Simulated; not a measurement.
# NaF (model cell, started as layered BN type): heat capacity C_V against temperature, fitted and tested on a withheld row

System: NaF (model cell, started as layered BN type), 2 Na and 2 F in the cell, space group P6_3/mmc. Cell as run: a = 3.892, b = 3.892, c = 4.585 Å, angles 90.0, 90.0, 120.0°, 4 atoms. From the study “Lattice dynamics of NaF (model cell, started as layered BN type)”.

Method: DFT PBEsol, scalar-relativistic, plane waves, PAW. Settings shared by all rows: cutoff 420 eV, 6×6×4 k-mesh, 3×3×2 q-mesh, fixed occupations. The program's warnings: phonon interpolation lacks quadrupole term. Without the field, the optical modes at Γ span 143 to 289 cm⁻¹. With the macroscopic field of the longitudinal modes the top of the zone-centre spectrum lies at 395 cm⁻¹, against 289 cm⁻¹ without it. The starting cell was built on a prototype and not taken from a measurement, so the phase need not exist. These are harmonic frequencies at zero temperature: anharmonic shifts, linewidths and thermal expansion are left out.

Harmonic thermodynamic functions per atom, from the density of states. Interpolated from a 3×3×2 q mesh.

Computed values, one withheld:

| temperature (K) | heat capacity C_V (J/mol-atom/K) |
| --- | --- |
| 0 | 0.00 |
| 50 | 3.76 |
| 100 | 12.03 |
| 200 | 20.13 |
| 300 | 22.60 |
| 400 | 23.58 |
| 500 | 24.06 |
| 600 | ? |
| 700 | 24.48 |
| 800 | 24.59 |
| 900 | 24.66 |
| 1000 | 24.72 |

Fit the rows given and predict the heat capacity C_V at temperature = 600 K.

**Law.** At high temperature the harmonic heat capacity approaches 3R as C_V = 3R (1 − Θ²/20T² + b/T⁴), a parabola in 1/T², with Θ the second-moment Debye temperature. Only rows above 0.85 × 3R are used. In symbols, C_V = c0 + c1 w + c2 w², w = 10⁴/T², with heat capacity C_V in J/mol-atom/K.

**Fit.** Least squares on 7 rows gives c0 = 24.9403, c1 = -22.6481 and c2 = 14.2705.

| temperature (K) | w | computed | fit | computed − fit |
| --- | --- | --- | --- | --- |
| 300 | 0.11111 | 22.60 | 22.600 | 0.000 |
| 400 | 0.0625 | 23.58 | 23.581 | -0.001 |
| 500 | 0.04 | 24.06 | 24.057 | 0.003 |
| 700 | 0.020408 | 24.48 | 24.484 | -0.004 |
| 800 | 0.015625 | 24.59 | 24.590 | 0.000 |
| 900 | 0.012346 | 24.66 | 24.663 | -0.003 |
| 1000 | 0.01 | 24.72 | 24.715 | 0.005 |

The intercept, 24.94, stands against 3R = 24.94 J/(mol K). From the linear term, Θ = √(−20 × 10⁴ c1 / c0) = 426 K.

**Prediction.** At temperature = 600 K, w = 0.027778, so the law predicts 24.322 J/mol-atom/K. The computed value is 24.32 J/mol-atom/K, within one unit of its last digit of the prediction. The row lies between fitted rows, so this is an interpolation. The miss is of the size of the rounding of the printed values.

Measured cost: 2.2 min on 4 threads of Arm Neoverse N1, shared host (DFPT phonons, PBEsol, NaF, 4 atoms, k-mesh 6×6×4, cutoff 420 eV, q-mesh 3×3×2).

[Hosts, paths, dates, database ids (printed as entryN), source tags and the programs' standing remarks are cut or masked in the printed files.]
